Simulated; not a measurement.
## Simulated STM of W(100)-p(2x2)-Gd surface alloy

What would an STM show on W(100)-p(2x2)-Gd surface alloy at several biases?

Program: an electronic-structure code. Level of theory: plane-wave DFT, LDA, built-in PAW, in the first sound run; inputs show where later runs differ. Results are calculated unless marked as measured.

## (1) The structure

The cell holds 20 atoms: 19 W and 1 Gd. Cell: a = 6.320 Å, b = 6.320 Å, c = 24.164 Å, α = 90.0°, β = 90.0°, γ = 90.0°. Vacuum lies along c.

## (2) Relaxing the slab

The structure is relaxed first, because levels and dipoles at a surface follow the positions of the outer atoms.

File input.yaml:

```yaml
crystal:
  lattice:
    - [6.32, 0.0, 0.0]
    - [0.0, 6.32, 0.0]
    - [0.0, 0.0, 24.164]
  atoms:
    - { symbol: W, position: [0.0, 0.0, 0.3517629532] }
    - { symbol: W, position: [0.0, 0.5, 0.3517629532] }
    - { symbol: W, position: [0.5, 0.0, 0.3517629532] }
    - { symbol: W, position: [0.5, 0.5, 0.3517629532] }
    - { symbol: W, position: [0.25, 0.25, 0.4171494786] }
    - { symbol: W, position: [0.25, 0.75, 0.4171494786] }
    - { symbol: W, position: [0.75, 0.25, 0.4171494786] }
    - { symbol: W, position: [0.75, 0.75, 0.4171494786] }
    - { symbol: W, position: [0.0, 0.0, 0.482536004] }
    - { symbol: W, position: [0.0, 0.5, 0.482536004] }
    - { symbol: W, position: [0.5, 0.0, 0.482536004] }
    - { symbol: W, position: [0.5, 0.5, 0.482536004] }
    - { symbol: W, position: [0.25, 0.25, 0.5479225294] }
    - { symbol: W, position: [0.25, 0.75, 0.5479225294] }
    - { symbol: W, position: [0.75, 0.25, 0.5479225294] }
    - { symbol: W, position: [0.75, 0.75, 0.5479225294] }
    - { symbol: W, position: [0.0, 0.0, 0.6133090548] }
    - { symbol: W, position: [0.0, 0.5, 0.6133090548] }
    - { symbol: W, position: [0.5, 0.0, 0.6133090548] }
    - { symbol: Gd, position: [0.5, 0.5, 0.6482370468], spin: 7.0 }
magnetization:
  spin_polarized: true
kpoints:
  mp_grid: { grid: [5, 5, 1] }
hamiltonian:
  xc: lda
scf:
  occupations: { method: fermi_dirac, width: 0.1 }
  convergence: { dr2_threshold: 1.0e-08 }
efield:
  axis: 3
  dipole_correction: true
  ramp_position: 0.97
  ramp_width: 0.06
relax:
  f_tol: 0.015
  max_steps: 90
  constraints: [{ sites: [0, 1, 2, 3, 4, 5, 6, 7] }]
output:
  write_potential: true
  write_density: true
  volumetric_format: npy
```

Launch:

```sh
dft run input.yaml --threads 4 --pin off --max-ram 12288MiB --backend cpu --events-out ev --progress --plain --runs-dir out
```

Numbers of over 12 decimals in the logs are rounded to 6 here.

What it wrote:

```text
Engine: dft, x86_64-unknown-linux-gnu
Pseudopotentials: kind: paw
Pseudopotential: W, paw, valence charge 14, recommended cutoff 420 eV (normal), W.paw
Pseudopotential: Gd, paw, valence charge 18, recommended cutoff 420 eV (normal), Gd.paw
Functional definition: SPW92
  exchange = slater_x
  correlation = pw_c
Crystal: 20 atoms, lattice volume = 965.168 Å³
Basis set: ecut = 420 eV, 18909 PW (Γ)
Bands: 175, of which v1, the nominal top of the filled ones, is band 142 counted from 1 (141 counted from 0)
Symmetry: 8 space group operations
k-points: 6 of 25
Non-local potential: W, projectors of the file, l = 0: 3, l = 1: 2, l = 2: 2, l = 3: 1
Non-local potential: Gd, projectors of the file, l = 0: 3, l = 1: 2, l = 2: 2, l = 3: 3
PAW form: soft (Blöchl's): semilocal exchange-correlation on the pseudo side does not see the compensation charge
PAW frozen core: W, regenerated for the run's functional, and the local potential with it (the file was generated under x = pbe(κ = 0.804, μ = 0.219515), c = pbe(β = 0.066725))
PAW frozen core: Gd, regenerated for the run's functional, and the local potential with it (the file was generated under x = pbe(κ = 0.804, μ = 0.219515), c = pbe(β = 0.066725))
PAW one-centre angular grid: W, 590 points (default); XC on 64 Gauss nodes
PAW one-centre angular grid: Gd, 590 points (default); XC on 64 Gauss nodes
Initial density: superposition of atomic densities (neutral atoms: chi_scale 0, normalization atom)
Starting moments: Σ|m| = 7 μB on 1 of 20 sites
Initial wavefunctions: pseudopotential atomic-orbital guess
Functional: x = slater, c = lda
SCF iter   1: F=—  HF=-201587.773706 eV  |F-HF|=—  |Δ(HF+E_count)|=         —  Δρ=2.26e-2 (↑2.19e-2 ↓2.26e-2)  dr2=1.55e2  dr2_m=1.33e-1  M=6.949 μB ∫|m|=7.014 μB  β_m=1.00  ethr=3.10e-3  p=-0.000 e·Å  D=-6.47e-8 V/Å  ΔV_dip=0.00 eV  dr2_dipole=6.39e-4  V_vac-E_F(+/−)=7.07/7.07 eV  ⟨swp⟩=10.3  Hψ=11157  notcnv=0
Mixer restart at iter 1: flushing history
efield: sawtooth ramp at fractional position 0.9700 (set: `efield.ramp_position`, or a place that a band, a saddle search or an elastic batch's reference lends), width 0.0600; the density the first Hamiltonian is built on has a dipole p = -0.000 e·Å; the dipole correction subtracts the counter field D = -6.47e-8 V/Å, which shifts the + side's vacuum level by +0.00 eV against the − side's; the planar-averaged density in the ramp window peaks in size at 1.4e-6 e/Å³
preconditioner: auto → LDOS  [metal: Δε(μ)=0.002 eV  Ē_g=5.204 eV  σ=0.100 eV  W_gap=0.01  n_scr=164 (ndim 8)  ℏωp=13.5 eV  f_vac=0.558  D(μ)=22.98/eV (n_scr^D=138)]
spin=Collinear: LDOS preconditioning applied to the charge; magnetization (m = ρ↑ − ρ↓) channel mixes plain (no charge-response kernel on spin).
SCF iter   2: F=—  HF=-201577.537518 eV  |F-HF|=—  |Δ(HF+E_count)|=    1.02e1  Δρ=1.42e-2 (↑1.42e-2 ↓1.40e-2)  dr2=6.20e1  dr2_m=6.37e-3  M=6.962 μB ∫|m|=7.040 μB  β_m=0.50  ethr=3.10e-3  p=0.103 e·Å  D=1.93e-2 V/Å  ΔV_dip=-0.47 eV  dr2_dipole=4.60e-2  V_vac-E_F(+/−)=5.55/6.02 eV  ⟨swp⟩=4.0  Hψ=3884  notcnv=0
density mixer auto → msr1: a metal under ldos (density of states about μ 1.96 of a free-electron gas's, 164 screened modes)
SCF iter   3: F=—  HF=-201572.762022 eV  |F-HF|=—  |Δ(HF+E_count)|=    4.78e0  Δρ=5.66e-3 (↑5.49e-3 ↓5.66e-3)  dr2=3.08e0  dr2_m=9.90e-2  M=7.061 μB ∫|m|=7.149 μB  β_m=0.59  ethr=3.10e-3  p=0.236 e·Å  D=4.43e-2 V/Å  ΔV_dip=-1.07 eV  dr2_dipole=1.04e0  V_vac-E_F(+/−)=3.21/4.28 eV  ⟨swp⟩=8.5  Hψ=8511  notcnv=0
SCF iter   4: F=—  HF=-201572.686610 eV  |F-HF|=—  |Δ(HF+E_count)|=   7.54e-2  Δρ=1.66e-3 (↑1.66e-3 ↓1.66e-3)  dr2=5.86e-1  dr2_m=1.14e-3  M=7.136 μB ∫|m|=7.221 μB  β_m=0.66  ethr=1.08e-3  p=0.194 e·Å  D=3.64e-2 V/Å  ΔV_dip=-0.88 eV  dr2_dipole=1.24e-1  V_vac-E_F(+/−)=3.67/4.55 eV  ⟨swp⟩=4.1  Hψ=3070  notcnv=0
SCF iter   5: F=—  HF=-201572.702631 eV  |F-HF|=—  |Δ(HF+E_count)|=   1.60e-2  Δρ=9.83e-4 (↑9.83e-4 ↓8.55e-4)  dr2=1.74e-1  dr2_m=9.22e-4  M=7.231 μB ∫|m|=7.321 μB  β_m=0.64  ethr=2.06e-4  p=0.193 e·Å  D=3.61e-2 V/Å  ΔV_dip=-0.87 eV  dr2_dipole=7.02e-2  V_vac-E_F(+/−)=3.59/4.46 eV  ⟨swp⟩=2.2  Hψ=2646  notcnv=0
SCF iter   6: F=—  HF=-201572.712290 eV  |F-HF|=—  |Δ(HF+E_count)|=   9.66e-3  Δρ=7.37e-4 (↑7.37e-4 ↓4.09e-4)  dr2=8.66e-2  dr2_m=9.94e-4  M=7.300 μB ∫|m|=7.398 μB  β_m=0.60  ethr=6.13e-5  p=0.184 e·Å  D=3.46e-2 V/Å  ΔV_dip=-0.84 eV  dr2_dipole=2.26e-2  V_vac-E_F(+/−)=3.61/4.44 eV  ⟨swp⟩=2.1  Hψ=3542  notcnv=0
SCF iter   7: F=—  HF=-201572.708965 eV  |F-HF|=—  |Δ(HF+E_count)|=   3.32e-3  Δρ=3.09e-4 (↑2.58e-4 ↓3.09e-4)  dr2=1.09e-2  dr2_m=3.50e-4  M=7.359 μB ∫|m|=7.461 μB  β_m=0.63  ethr=3.05e-5  p=0.175 e·Å  D=3.28e-2 V/Å  ΔV_dip=-0.79 eV  dr2_dipole=1.16e-3  V_vac-E_F(+/−)=3.70/4.49 eV  ⟨swp⟩=1.2  Hψ=2166  notcnv=0
SCF iter   8: F=—  HF=-201572.707837 eV  |F-HF|=—  |Δ(HF+E_count)|=   1.13e-3  Δρ=1.11e-4 (↑1.11e-4 ↓9.75e-5)  dr2=2.21e-3  dr2_m=2.21e-5  M=7.380 μB ∫|m|=7.484 μB  β_m=0.66  ethr=3.84e-6  p=0.169 e·Å  D=3.17e-2 V/Å  ΔV_dip=-0.77 eV  dr2_dipole=2.92e-4  V_vac-E_F(+/−)=3.76/4.53 eV  ⟨swp⟩=2.7  Hψ=3752  notcnv=0
SCF iter   9: F=—  HF=-201572.707924 eV  |F-HF|=—  |Δ(HF+E_count)|=   8.70e-5  Δρ=3.08e-5 (↑3.08e-5 ↓3.07e-5)  dr2=9.13e-5  dr2_m=2.19e-6  M=7.372 μB ∫|m|=7.475 μB  β_m=0.65  ethr=7.78e-7  p=0.171 e·Å  D=3.21e-2 V/Å  ΔV_dip=-0.77 eV  dr2_dipole=1.75e-6  V_vac-E_F(+/−)=3.74/4.51 eV  ⟨swp⟩=2.1  Hψ=3006  notcnv=0
SCF iter  10: F=—  HF=-201572.707931 eV  |F-HF|=—  |Δ(HF+E_count)|=   7.29e-6  Δρ=1.52e-5 (↑1.32e-5 ↓1.52e-5)  dr2=2.03e-5  dr2_m=5.81e-7  M=7.372 μB ∫|m|=7.473 μB  β_m=0.63  ethr=3.21e-8  p=0.171 e·Å  D=3.21e-2 V/Å  ΔV_dip=-0.78 eV  dr2_dipole=1.21e-7  V_vac-E_F(+/−)=3.74/4.51 eV  ⟨swp⟩=2.6  Hψ=3411  notcnv=0
SCF iter  11: F=—  HF=-201572.707930 eV  |F-HF|=—  |Δ(HF+E_count)|=   9.20e-7  Δρ=6.16e-6 (↑6.16e-6 ↓5.44e-6)  dr2=1.93e-6  dr2_m=1.50e-7  M=7.371 μB ∫|m|=7.472 μB  β_m=0.68  ethr=7.16e-9  p=0.171 e·Å  D=3.21e-2 V/Å  ΔV_dip=-0.78 eV  dr2_dipole=4.46e-9  V_vac-E_F(+/−)=3.74/4.51 eV  ⟨swp⟩=2.2  Hψ=3326  notcnv=0
SCF iter  12: F=—  HF=-201572.707930 eV  |F-HF|=—  |Δ(HF+E_count)|=   1.22e-7  Δρ=3.51e-6 (↑2.98e-6 ↓3.51e-6)  dr2=8.36e-7  dr2_m=5.25e-8  M=7.372 μB ∫|m|=7.473 μB  β_m=0.71  ethr=6.80e-10  p=0.171 e·Å  D=3.21e-2 V/Å  ΔV_dip=-0.78 eV  dr2_dipole=1.31e-7  V_vac-E_F(+/−)=3.74/4.51 eV  ⟨swp⟩=3.4  Hψ=4009  notcnv=0
[...]
SCF iter   6: F=—  HF=-201573.896554 eV  |F-HF|=—  |Δ(HF+E_count)|=   7.51e-7  Δρ=4.00e-6 (↑4.00e-6 ↓1.83e-6)  dr2=5.72e-7  dr2_m=3.13e-8  M=7.247 μB ∫|m|=7.406 μB  β_m=0.74  ethr=6.40e-10  p=0.191 e·Å  D=3.59e-2 V/Å  ΔV_dip=-0.87 eV  dr2_dipole=6.95e-8  V_vac-E_F(+/−)=3.66/4.52 eV  ⟨swp⟩=3.0  Hψ=4008  notcnv=0
SCF iter   7: F=—  HF=-201573.896554 eV  |F-HF|=—  |Δ(HF+E_count)|=   8.45e-8  Δρ=1.30e-6 (↑8.07e-7 ↓1.30e-6)  dr2=2.30e-8  dr2_m=6.75e-9  M=7.247 μB ∫|m|=7.406 μB  β_m=0.78  ethr=2.02e-10  p=0.191 e·Å  D=3.59e-2 V/Å  ΔV_dip=-0.87 eV  dr2_dipole=1.35e-10  V_vac-E_F(+/−)=3.66/4.52 eV  ⟨swp⟩=3.0  Hψ=4062  notcnv=0
SCF iter   8: F=—  HF=-201573.896554 eV  |F-HF|=—  |Δ(HF+E_count)|=   2.36e-9  Δρ=6.34e-7 (↑6.34e-7 ↓2.98e-7)  dr2=8.63e-9  dr2_m=5.46e-10  M=7.247 μB ∫|m|=7.406 μB  β_m=0.67  ethr=8.09e-12  p=0.191 e·Å  D=3.59e-2 V/Å  ΔV_dip=-0.87 eV  dr2_dipole=3.99e-10  V_vac-E_F(+/−)=3.66/4.52 eV  ⟨swp⟩=3.5  Hψ=5075  notcnv=0
SCF iter   9: F=-201573.896554 eV  HF=-201573.896554 eV  |F-HF|=4.28e-9  |Δ(HF+E_count)|=   4.28e-9  Δρ=2.73e-7 (↑1.18e-7 ↓2.73e-7)  dr2=3.63e-9  dr2_m=1.10e-10  M=7.247 μB ∫|m|=7.406 μB  ethr=3.04e-12  p=0.191 e·Å  D=3.59e-2 V/Å  ΔV_dip=-0.87 eV  dr2_dipole=8.39e-10  V_vac-E_F(+/−)=3.66/4.52 eV  ⟨swp⟩=7.4  Hψ=14181  notcnv=0
SCF 5 converged in 9 iterations: F = -201573.896554 eV  dr2 = 3.63e-9
relax step   5: F+E_penalty+E_count = -201573.89655409 eV  Δ(F+E_penalty+E_count) = -1.514e-3 eV  max|allowed force component| = 1.221e-2 eV/Å  Δτ_max = 0.0122 Å  (9 SCF iters, accepted)
NSCF: frozen V_eff on 6 k-points
the band table was solved once a step of the walk had ended and its energy, with any forces and stress, was formed, with the checks that follow a solve (8369 applications of the Hamiltonian). They found nothing against the state; the energy, forces and stress were not computed again (output.eigenvalues in the input reference)
WARN: The output density's exchange-correlation potential varies sharply where the density is thin. Do not read a vacuum level from v_tot or v_xc, or from such a field of the output density. On a cell that repeats whose density bears no net charge and no dipole along the vacuum's axis use v_es (v_loc + v_h of the components); under efield.dipole_correction with no amplitude use v_es + v_field, which holds any externa [...]
SCF converged after 9 iterations
Magnetization: 7.2467 μB (145.6233 up, 138.3767 down)
Absolute magnetization: 7.4102 μB (∫|ρ↑−ρ↓|, with the PAW one-centre terms)
Spin contamination: 1.0253 ħ² per cell (⟨S²⟩ above its minimum at these occupations)
Per-site moments (μB) at R_I (Å): [(-0.00636976, 1.128864), (0.00230521, 1.128864), (0.00230521, 1.128864), (0.00127482, 1.128864), (-0.000324374, 1.113143), (-0.000324374, 1.113143), (-0.000324374, 1.113143), (-0.000324374, 1.113143), (0.00178991, 1.119638), (0.000318673, 1.113143), (0.000318673, 1.113143), (-0.0059229, 1.124619), (-0.00221206, 1.072664), (-0.00221206, 1.072664), (-0.00221206, 1.072664), (-0.00221206, 1.072664), (-0.00735489, 1.078113), (0.026709, 1.072664), (0.026709, 1.072664), (6.977985, 1.269962)]
Free energy (F): -201573.896554 eV
Harris-Foulkes:  -201573.896554 eV  (|F-HF|=4.28e-9)
Internal energy: -201573.165360 eV  (E = F + TS)
E sigma→0 (E₀):  -201573.530957 eV
Entropy (-TS):   -0.731194 eV (-36.560 meV/atom)
Fermi energy:    4.717089 eV
Dipole field:    D = 0.035880 V/Å  (p = 0.191377 e·Å, saw-weighted, corrected)
Work function:   Φ+ = 3.6553 eV   Φ− = 4.5223 eV
Levels:          The Fermi level and band energies are counted from a zero that moves with the ramp; work functions are not
--- Per-component energies (eV) ---
  E_band       = -6386.651007
  E_kinetic    = 8934.943845
  E_local      = -348332.865542  (includes V_loc(G=0)·N_el)
  E_nonlocal   = 443.365392
  E_hartree    = 169956.209964
  E_xc         = -5242.243440
  E_vxc        = -4760.672073  (∫ρ·V_xc dr)
  E_paw        = -164134.487308  (= ΣΔE_a)
  E_vpaw       = -2587.952374  (= ΣTr[D̂ρ^β])
  E_aug_tail   = -0.001166  (compensation charges beyond the density's cutoff)
  E_efield     = 0.003433  (sawtooth field / dipole correction)
  E_vefield    = 4.107130  (∫n·V_field dr)
  E_ewald      = 136795.250522
  E_core_change = 6.658939  (= ΣΔE_core)
  E_smearing   = -0.731194  (= −TS)
  E_closure    = -0.000000  (closes the sum)
  Σ components = -201573.896554   (vs F -201573.896554, Δ=0.00e0)
--- Forces (eV/Å), atoms counted from 1 ---
  atom   1  W      0.00000000     0.00000000     2.07248616
  atom   2  W      0.00000000     0.00000000     1.87406188
  atom   3  W      0.00000000     0.00000000     1.87406188
  atom   4  W      0.00000000    -0.00000000     2.03716467
  atom   5  W      0.09825978     0.09825978    -1.96264854
  atom   6  W      0.09825978    -0.09825978    -1.96264854
  atom   7  W     -0.09825978     0.09825978    -1.96264854
  atom   8  W     -0.09825978    -0.09825978    -1.96264854
  atom   9  W     -0.00000000    -0.00000000    -0.00873781
  atom  10  W      0.00000000     0.00000000    -0.00423001
  atom  11  W     -0.00000000    -0.00000000    -0.00423001
  atom  12  W      0.00000000    -0.00000000     0.00675197
  atom  13  W     -0.00506204    -0.00506204     0.00002384
  atom  14  W     -0.00506204     0.00506204     0.00002384
  atom  15  W      0.00506204    -0.00506204     0.00002384
  atom  16  W      0.00506204     0.00506204     0.00002384
  atom  17  W     -0.00000000     0.00000000    -0.00101395
  atom  18  W     -0.00000000     0.00000000    -0.00422199
  atom  19  W      0.00000000     0.00000000    -0.00422199
  atom  20  Gd     0.00000000     0.00000000     0.01221486
  max |Σ_I F_I| component: 4.13e-4 eV/Å
--- Band table (eV; the first three rows and the last of 12) ---
  k-point 0 ↑: bands = [... 138 lower, 4.1848, 4.3978, 4.5174, 4.5174, 4.5580, 4.6792, 4.7202, 4.7290, ... 29 higher]
  k-point 1 ↑: bands = [... 138 lower, 4.2497, 4.2964, 4.4493, 4.4726, 4.5663, 4.6441, 4.6820, 4.9094, ... 29 higher]
  k-point 2 ↑: bands = [... 138 lower, 3.9935, 4.0413, 4.1687, 4.2545, 4.3462, 4.5335, 4.7147, 4.8489, ... 29 higher]
  k-point 5 ↓: bands = [... 138 lower, 4.5452, 4.5777, 4.6923, 4.7702, 4.8038, 4.8305, 4.9444, 5.1642, ... 29 higher]
--- Relaxed structure (5 steps of the walk, 5 accepted, 0 SCFs on fresh bases) ---
  F+E_penalty+E_count = -201573.89655409 eV   max|allowed force component| = 1.221e-2 eV/Å
  atoms:
    - { symbol: W, position: [0.0, 0.0, 0.3517629532] }
    - { symbol: W, position: [0.0, 0.500000, 0.3517629532] }
    - { symbol: W, position: [0.500000, 0.0, 0.3517629532] }
    - { symbol: W, position: [0.500000, 0.500000, 0.3517629532] }
    - { symbol: W, position: [0.250000, 0.250000, 0.4171494786] }
    - { symbol: W, position: [0.250000, 0.75, 0.4171494786] }
    - { symbol: W, position: [0.75, 0.250000, 0.4171494786] }
    - { symbol: W, position: [0.75, 0.75, 0.4171494786] }
    - { symbol: W, position: [-1.2008470598824544e-18, 0, 0.480919] }
    - { symbol: W, position: [-2.0588362458210716e-18, 0.500000, 0.479764] }
    - { symbol: W, position: [0.500000, 0, 0.479764] }
    - { symbol: W, position: [0.500000, 0.500000, 0.481796] }
    - { symbol: W, position: [0.249555, 0.249555, 0.546510] }
    - { symbol: W, position: [0.249555, 0.750445, 0.546510] }
    - { symbol: W, position: [0.750445, 0.249555, 0.546510] }
    - { symbol: W, position: [0.750445, 0.750445, 0.546510] }
    - { symbol: W, position: [-7.741636768966272e-18, 0, 0.602887] }
    - { symbol: W, position: [-8.731083080920648e-18, 0.500000, 0.601556] }
    - { symbol: W, position: [0.500000, 0, 0.601556] }
    - { symbol: Gd, position: [0.500000, 0.500000, 0.633983] }
```

The job ended after 4.7 min (4 threads of AMD EPYC 9R14 (Zen 4), shared host; peak memory 3.8 GiB; 18 min of CPU time).

Step by step:

| step | energy less that of the first step (eV) | largest force component (eV/Å) |
| --- | --- | --- |
| 1 | 0.0000 | 2.6894 |
| 2 | -0.9236 | 0.8700 |
| 3 | -1.1772 | 0.2009 |
| 4 | -1.1871 | 0.0600 |
| 5 | -1.1886 | 0.0122 |

The run keeps the 8 symmetry operations that it works with, so distortions that break them were not tested.

The atoms that moved most (Å):

| atom | dx | dy | dz | length |
| --- | --- | --- | --- | --- |
| Gd20 | 0.000 | 0.000 | -0.344 | 0.344 |
| W18 | 0.000 | 0.000 | -0.284 | 0.284 |
| W19 | 0.000 | 0.000 | -0.284 | 0.284 |
| W17 | 0.000 | 0.000 | -0.252 | 0.252 |
| W11 | 0.000 | 0.000 | -0.067 | 0.067 |
| W10 | 0.000 | 0.000 | -0.067 | 0.067 |
| W9 | 0.000 | 0.000 | -0.039 | 0.039 |
| W13 | -0.003 | -0.003 | -0.034 | 0.034 |

Numbers from this step:

- energy at zero smearing: -201573.5310 eV
- total moment: 7.247 μB
- work function, upper face: 3.655 eV
- work function, lower face: 4.522 eV
- dipole along the normal: 0.1914 e·Å
- step between the vacuum levels: -0.8670 eV

Site moment by atom:

| atom | site moment (μB) |
| --- | --- |
| W1 | -0.01 |
| W2 | 0.00 |
| W3 | 0.00 |
| W4 | 0.00 |
| W5 | 0.00 |
| W6 | 0.00 |
| W7 | 0.00 |
| W8 | 0.00 |
| W9 | 0.00 |
| W10 | 0.00 |
| W11 | 0.00 |
| W12 | -0.01 |
| W13 | 0.00 |
| W14 | 0.00 |
| W15 | 0.00 |
| W16 | 0.00 |
| W17 | -0.01 |
| W18 | 0.03 |
| W19 | 0.03 |
| Gd20 | 6.98 |

The relaxation took 5 steps and lowered the energy by 1.2 eV; the largest force on the free atoms ends at 0.012 eV/Å.

The work function of the upper face is 3.66 eV.

(Part 1 of 4 ends here.)

[Logs are printed without paths, hosts, clocks, repeated set-up lines and the standing remarks that a program may print on its own settings, such as how far it seeks lower states.]

[Hosts, paths, dates, database ids (printed as entryN), source tags and the programs' standing remarks are cut or masked in the printed files.]
